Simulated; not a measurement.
# Offsets and T(E) for GaN/AlN, part 2 of 2

Wanted: offsets, T(E) and decay with thickness for GaN/AlN. The lead is GaN wurtzite(0001) and the layer set into it AlN wurtzite(0001), on a common net of side 3.22 Å (+0.0 % and +2.9 % against typed lattice constants near PBE's). Layer spacings come from each crystal relaxed along the normal on that net, and the joins take bond lengths estimated from both crystals. The first steps treat the bulk crystals alone.

PBE DFT, plane waves, PAW files (the session's first sound run).

So far. Step 5 (Band edges, strain 0, crystal GaN wurtzite(0001)): The searched edges give 1.71 eV, as on the mesh. Step 9 (Aligning the bands): The valence offset is -0.64 eV. The program warns that the averaged potential varies by up to 0.68 eV inside a window, over its limit of 0.03 eV, so these middles are not quite bulk-like. The climbs have opposite signs, a built-in field, so the offset depends on where the windows lie.

## 11. Relaxation

This step: PBE DFT, plane waves, PAW files.

The stack is relaxed at a fixed cell, since the spacings at the joins were only estimated. The total length stays as laid. The atoms in the middle of the lead are held.

Contents of input.yaml:

```yaml
crystal:
  lattice:
    - [3.22, 0.0, 0.0]
    - [-1.61, 2.7886018002, 0.0]
    - [0.0, 0.0, 35.7615549267]
  atoms:
    - { symbol: "N", position: [0.3333333333, 0.6666666667, 0.0] }
    - { symbol: Ga, position: [0.6666666667, 0.3333333333, 0.0180391911] }
    - { symbol: "N", position: [0.6666666667, 0.3333333333, 0.0732824136] }
    - { symbol: Ga, position: [0.3333333333, 0.6666666667, 0.0913216048] }
    - { symbol: "N", position: [0.3333333333, 0.6666666667, 0.1465648273] }
    - { symbol: Ga, position: [0.6666666667, 0.3333333333, 0.1646040184] }
    - { symbol: "N", position: [0.6666666667, 0.3333333333, 0.2198472409] }
    - { symbol: Ga, position: [0.3333333333, 0.6666666667, 0.2378864321] }
    - { symbol: "N", position: [0.3333333333, 0.6666666667, 0.2931296546] }
    - { symbol: Ga, position: [0.6666666667, 0.3333333333, 0.3111688457] }
    - { symbol: "N", position: [0.6666666667, 0.3333333333, 0.3664120682] }
    - { symbol: Ga, position: [0.3333333333, 0.6666666667, 0.3844512594] }
    - { symbol: "N", position: [0.3333333333, 0.6666666667, 0.4396944819] }
    - { symbol: Ga, position: [0.6666666667, 0.3333333333, 0.457733673] }
    - { symbol: "N", position: [0.6666666667, 0.3333333333, 0.5129768955] }
    - { symbol: Ga, position: [0.3333333333, 0.6666666667, 0.5310160867] }
    - { symbol: "N", position: [0.3333333333, 0.6666666667, 0.5856341651] }
    - { symbol: Al, position: [0.6666666667, 0.3333333333, 0.6008776424] }
    - { symbol: "N", position: [0.6666666667, 0.3333333333, 0.6545909469] }
    - { symbol: Al, position: [0.3333333333, 0.6666666667, 0.6698344242] }
    - { symbol: "N", position: [0.3333333333, 0.6666666667, 0.7235477287] }
    - { symbol: Al, position: [0.6666666667, 0.3333333333, 0.738791206] }
    - { symbol: "N", position: [0.6666666667, 0.3333333333, 0.7925045105] }
    - { symbol: Al, position: [0.3333333333, 0.6666666667, 0.8077479878] }
    - { symbol: "N", position: [0.3333333333, 0.6666666667, 0.8614612923] }
    - { symbol: Al, position: [0.6666666667, 0.3333333333, 0.8767047697] }
    - { symbol: "N", position: [0.6666666667, 0.3333333333, 0.9304180741] }
    - { symbol: Al, position: [0.3333333333, 0.6666666667, 0.9456615515] }
kpoints:
  mp_grid: { grid: [12, 12, 1] }
scf:
  occupations: { method: fixed }
  max_iter: 120
hamiltonian:
  xc: pbe
relax:
  f_tol: 0.03
  max_steps: 40
  constraints: [{ sites: [4, 5, 6, 7, 8, 9, 10, 11] }]
output:
  forces: true
```

Run with:

```
> dft run input.yaml --threads 4 --pin off --max-ram 10240MiB --backend cpu --events-out ev --progress --plain --runs-dir out
```

It took 22 s on 4 threads of Intel Xeon 6975P-C (Granite Rapids), shared host; peak memory 1.3 GiB; 87 s of CPU time.

Step by step:

```
step  energy less that of the first step (eV)  largest force component (eV/Å)
   1                                   0.0000                          0.5902
   2                                  -0.0289                          0.2819
   3                                  -0.0365                          0.0353
   4                                  -0.0365                          0.0119
```

Forces are held to the 6 operations that the run works with; a distortion that breaks them can't arise in this run.

The atoms that moved most (Å):

```
atom     dx     dy     dz  length
Al28  0.000  0.000  0.046   0.046
Al26  0.000  0.000  0.043   0.043
Al24  0.000  0.000  0.040   0.040
Al22  0.000  0.000  0.036   0.036
Al20  0.000  0.000  0.032   0.032
 N27  0.000  0.000  0.027   0.027
Al18  0.000  0.000  0.027   0.027
 N25  0.000  0.000  0.023   0.023
```

Final coordinates:

```xyz
28
Lattice="3.2200 0.0000 0.0000 -1.6100 2.7886 0.0000 0.0000 0.0000 35.7616" Properties=species:S:1:pos:R:3 pbc="T T T"
N     0.0000    1.8591    0.0103
Ga    1.6100    0.9295    0.6522
N     1.6100    0.9295    2.6321
Ga    0.0000    1.8591    3.2626
N     0.0000    1.8591    5.2414
Ga    1.6100    0.9295    5.8865
N     1.6100    0.9295    7.8621
Ga    0.0000    1.8591    8.5072
N     0.0000    1.8591   10.4828
Ga    1.6100    0.9295   11.1279
N     1.6100    0.9295   13.1035
Ga    0.0000    1.8591   13.7486
N     0.0000    1.8591   15.7286
Ga    1.6100    0.9295   16.3591
N     1.6100    0.9295   18.3399
Ga    0.0000    1.8591   18.9740
N     0.0000    1.8591   20.9588
Al    1.6100    0.9295   21.5150
N     1.6100    0.9295   23.4207
Al    0.0000    1.8591   23.9865
N     0.0000    1.8591   25.8907
Al    1.6100    0.9295   26.4562
N     1.6100    0.9295   28.3603
Al    0.0000    1.8591   28.9259
N     0.0000    1.8591   30.8300
Al    1.6100    0.9295   31.3957
N     1.6100    0.9295   33.2999
Al    0.0000    1.8591   33.8640
```

This step gave:

- free energy: -38888.5531 eV
- Fermi energy: 8.637 eV

The largest force component on a free atom ends at 0.012 eV/Å.

## 12. T(E) with relaxed joins

This step: PBE DFT, plane waves, PAW files; ballistic transmission by layer matching, the first crystal as both leads.

T(E) again on the relaxed positions.

Contents of input.yaml:

```yaml
crystal:
  lattice:
    - [3.22, 0.0, 0.0]
    - [-1.61, 2.7886018002, 0.0]
    - [0.0, 0.0, 35.7615549267]
  atoms:
    - { symbol: "N", position: [0.3333333333, 0.6666666667, 0.0002888143] }
    - { symbol: Ga, position: [0.6666666667, 0.3333333333, 0.0182387461] }
    - { symbol: "N", position: [0.6666666667, 0.3333333333, 0.0736003441] }
    - { symbol: Ga, position: [0.3333333333, 0.6666666667, 0.0912328927] }
    - { symbol: "N", position: [0.3333333333, 0.6666666667, 0.1465648273] }
    - { symbol: Ga, position: [0.6666666667, 0.3333333333, 0.1646040184] }
    - { symbol: "N", position: [0.6666666667, 0.3333333333, 0.2198472409] }
    - { symbol: Ga, position: [0.3333333333, 0.6666666667, 0.2378864321] }
    - { symbol: "N", position: [0.3333333333, 0.6666666667, 0.2931296546] }
    - { symbol: Ga, position: [0.6666666667, 0.3333333333, 0.3111688457] }
    - { symbol: "N", position: [0.6666666667, 0.3333333333, 0.3664120682] }
    - { symbol: Ga, position: [0.3333333333, 0.6666666667, 0.3844512594] }
    - { symbol: "N", position: [0.3333333333, 0.6666666667, 0.4398180077] }
    - { symbol: Ga, position: [0.6666666667, 0.3333333333, 0.4574503043] }
    - { symbol: "N", position: [0.6666666667, 0.3333333333, 0.5128371908] }
    - { symbol: Ga, position: [0.3333333333, 0.6666666667, 0.5305688545] }
    - { symbol: "N", position: [0.3333333333, 0.6666666667, 0.5860720517] }
    - { symbol: Al, position: [0.6666666667, 0.3333333333, 0.6016224708] }
    - { symbol: "N", position: [0.6666666667, 0.3333333333, 0.6549127178] }
    - { symbol: Al, position: [0.3333333333, 0.6666666667, 0.6707356384] }
    - { symbol: "N", position: [0.3333333333, 0.6666666667, 0.7239814989] }
    - { symbol: Al, position: [0.6666666667, 0.3333333333, 0.7397952312] }
    - { symbol: "N", position: [0.6666666667, 0.3333333333, 0.793039768] }
    - { symbol: Al, position: [0.3333333333, 0.6666666667, 0.8088558319] }
    - { symbol: "N", position: [0.3333333333, 0.6666666667, 0.8620992862] }
    - { symbol: Al, position: [0.6666666667, 0.3333333333, 0.877918546] }
    - { symbol: "N", position: [0.6666666667, 0.3333333333, 0.9311643961] }
    - { symbol: Al, position: [0.3333333333, 0.6666666667, 0.9469400453] }
kpoints:
  mp_grid: { grid: [12, 12, 1] }
scf:
  occupations: { method: fixed }
  max_iter: 120
hamiltonian:
  xc: pbe
output:
  eigenvalues: true
  dos: null
  transmission:
    leads: [[6, 10]]
    kpoints: [[0.0, 0.0]]
    e_range: [-1.5, 3.7]
    de: 0.07
  write_potential: true
  write_density: true
  volumetric_format: npy
checkpoint:
  write: relaxed.run
  compress: false
  write_wavefunctions: false
```

Run time: 13 s. Hardware: 4 threads; peak memory 1.4 GiB; 49 s of CPU time.

The run converged, but its result is set aside: the leads' potential steps by 362 meV from one period to the next, far too much for a lead.

## 13. Band offsets on the relaxed joins

This step: Band offsets by the line-up of averaged potentials, PBE DFT, plane waves, PAW files.

The spacings at the joins set the interface dipole, so the alignment is repeated on the relaxed stack.

Contents of align.yaml:

```yaml
offset:
  left: { bulk: { run: GaN.run }, window: [5.671, 12.652], period: 5.2414 }
  right: { bulk: { run: AlN.run }, window: [24.65, 29.589], period: 4.932 }
  interface: { run: relaxed.run, axis: 3 }
```

Run with:

```
> dft align-bands align.yaml -- --threads 4 --pin off
```

Elapsed: 0.19 s, on 4 threads.

This step gave:

* valence-band offset: -0.4067 eV
* conduction-band offset: 1.354 eV
* line-up of the mean potentials: 0.09472 eV
* climb of the potential across the left window: -0.4623 eV
* climb of the potential across the right window: 0.3702 eV

The valence offset is -0.41 eV. The program warns that the averaged potential varies by up to 0.46 eV inside a window, over its limit of 0.03 eV, so these middles are not quite bulk-like. The climbs have opposite signs, a built-in field, so the offset depends on where the windows lie. By hand: the valence edge lies +4.116 eV from the mean potential in the first crystal and +3.615 eV in the second, and the means differ by +0.095 eV across the join, so the offset is (+3.615) − (+4.116) + (+0.095) = -0.407 eV.

## 14. The same cell, other settings

This step: PBEsol DFT, plane waves, PAW files; ballistic transmission by layer matching, the first crystal as both leads; changed: hamiltonian.xc = "pbesol", scf.algorithm = "direct_min".

System of this step: GaN (16) / AlN (4). The cell holds 20 atoms: 10 N, 8 Ga and 2 Al. Its edges and angles: a = 3.220 Å, b = 3.220 Å, c = 25.898 Å, α = 90.0°, β = 90.0°, γ = 120.0°. Regions: 0: GaN, 16 atoms (8 N and 8 Ga); 1: AlN, 4 atoms (2 N and 2 Al). The structure's axis is c.

This run repeats an earlier one, its twin (the barrier run, GaN 16 / AlN 4), with two settings changed (hamiltonian.xc, scf.algorithm; files written aside). It is meant to test how much rests on the functional and whether the numerical route changes the result or only the time. Where the input is shown as a difference, that is against the step before, not the twin.

Contents of input.yaml:

```yaml
crystal:
  lattice:
    - [3.22, 0.0, 0.0]
    - [-1.61, 2.7886018002, 0.0]
    - [0.0, 0.0, 25.8975479665]
  atoms:
    - { symbol: "N", position: [0.3333333333, 0.6666666667, 0.0] }
    - { symbol: Ga, position: [0.6666666667, 0.3333333333, 0.024910062] }
    - { symbol: "N", position: [0.6666666667, 0.3333333333, 0.1011946407] }
    - { symbol: Ga, position: [0.3333333333, 0.6666666667, 0.1261047027] }
    - { symbol: "N", position: [0.3333333333, 0.6666666667, 0.2023892813] }
    - { symbol: Ga, position: [0.6666666667, 0.3333333333, 0.2272993433] }
    - { symbol: "N", position: [0.6666666667, 0.3333333333, 0.303583922] }
    - { symbol: Ga, position: [0.3333333333, 0.6666666667, 0.328493984] }
    - { symbol: "N", position: [0.3333333333, 0.6666666667, 0.4047785627] }
    - { symbol: Ga, position: [0.6666666667, 0.3333333333, 0.4296886247] }
    - { symbol: "N", position: [0.6666666667, 0.3333333333, 0.5059732034] }
    - { symbol: Ga, position: [0.3333333333, 0.6666666667, 0.5308832653] }
    - { symbol: "N", position: [0.3333333333, 0.6666666667, 0.607167844] }
    - { symbol: Ga, position: [0.6666666667, 0.3333333333, 0.632077906] }
    - { symbol: "N", position: [0.6666666667, 0.3333333333, 0.7083624847] }
    - { symbol: Ga, position: [0.3333333333, 0.6666666667, 0.7332725467] }
    - { symbol: "N", position: [0.3333333333, 0.6666666667, 0.8086938729] }
    - { symbol: Al, position: [0.6666666667, 0.3333333333, 0.8297433735] }
    - { symbol: "N", position: [0.6666666667, 0.3333333333, 0.9039153102] }
    - { symbol: Al, position: [0.3333333333, 0.6666666667, 0.9249648108] }
kpoints:
  mp_grid: { grid: [12, 12, 1] }
scf:
  occupations: { method: fixed }
  max_iter: 120
  algorithm: direct_min
hamiltonian:
  xc: pbesol
output:
  eigenvalues: true
  transmission:
    leads: [[6, 10]]
    kpoints: [[0.0, 0.0]]
    e_range: [-1.5, 3.7]
    de: 0.07
  write_potential: true
  write_density: true
  volumetric_format: npy
```

Run with:

```
> dft run input.yaml --threads 4 --pin off --max-ram 10240MiB --backend cpu --events-out ev --progress --plain --runs-dir out
```

Run time: 23 s. Hardware: 4 threads; peak memory 1.7 GiB.

The run converged, but its result is set aside: the leads' potential steps by 343 meV from one period to the next, far too much for a lead.

## 15. A repeat with changed settings

This step: PBE DFT, plane waves, PAW files; ballistic transmission by layer matching, the first crystal as both leads; changed: crystal.lattice = [[2.254, 0.0, 0.0], [-1.127, 1.95202126, 0.0], [0.0, 0.0, 18.12828358]].

This run repeats an earlier one, its twin (the barrier run, GaN 16 / AlN 4), with one setting changed (crystal.lattice; files written aside). The setting was drawn as a possible misstep, on purpose. Where the input is shown as a difference, that is against the step before, not the twin.

The cell differs from the one that the last finished run ended in (a 3.220 → 2.254 Å, b 3.220 → 2.254 Å, c 25.898 → 18.128 Å).

input.yaml, as its differences from that of step 14:

```diff
@@ -2,5 +2,5 @@
   lattice:
-    - [3.22, 0.0, 0.0]
-    - [-1.61, 2.7886018002, 0.0]
-    - [0.0, 0.0, 25.8975479665]
+    - [2.254, 0.0, 0.0]
+    - [-1.127, 1.95202126, 0.0]
+    - [0.0, 0.0, 18.12828358]
   atoms:
@@ -31,5 +31,4 @@
   max_iter: 120
-  algorithm: direct_min
 hamiltonian:
-  xc: pbesol
+  xc: pbe
 output:
```

Wall time 7.6 s (4 threads); peak memory 0.58 GiB; 29 s of CPU time.

Residual by cycle:

cycle, log10 residual and a bar from the least value:
```
        1        1.8 ##############################
        3        1.8 ##############################
        4        1.1 ############################
        6        0.4 ##########################
        7       -0.3 ########################
        9       -1.0 ######################
       10       -1.1 #####################
       12       -2.9 ################
       13       -3.4 ##############
       15       -5.4 ########
       16       -6.0 ######
       18       -8.1
```

The run finished. A setting was moved off its sound value on purpose, so it serves as a test and not as the result.

The fault put into the input: a lattice far too small (crystal.lattice).

## 16. What came out

| Property | Result |
| --- | --- |
| valence-band offset (barrier less lead) | -0.641 eV |
| conduction-band offset (barrier less lead) | 1.12 eV |
| valence-band offset, relaxed joins | -0.407 eV |
| conduction-band offset, relaxed joins | 1.35 eV |

On joins as laid the valence offset is -0.64 eV and the conduction offset +1.12 eV. The second crystal's gap straddles the lead's (type I), so it is a barrier for electrons and for holes. The averaged potential climbs by up to 0.68 eV across a window, a built-in field, so the offset depends on where it is read. The offsets join the lowest edges, whatever their valley, so carriers of one wavevector can meet a higher barrier. On relaxed joins the offsets are -0.41 and +1.35 eV. The averaged potential varies inside a window by more than the smaller offset, so the type isn't settled. A semilocal functional narrows gaps, and that error enters the offsets. The transmission is the mean over the listed wavevectors alone, without spin-orbit coupling.

[Logs are printed without paths, hosts, clocks, repeated set-up lines and the standing remarks that a program may print on its own settings, such as how far it seeks lower states.]

[Hosts, paths, dates, database ids (printed as entryN), source tags and the programs' standing remarks are cut or masked in the printed files.]
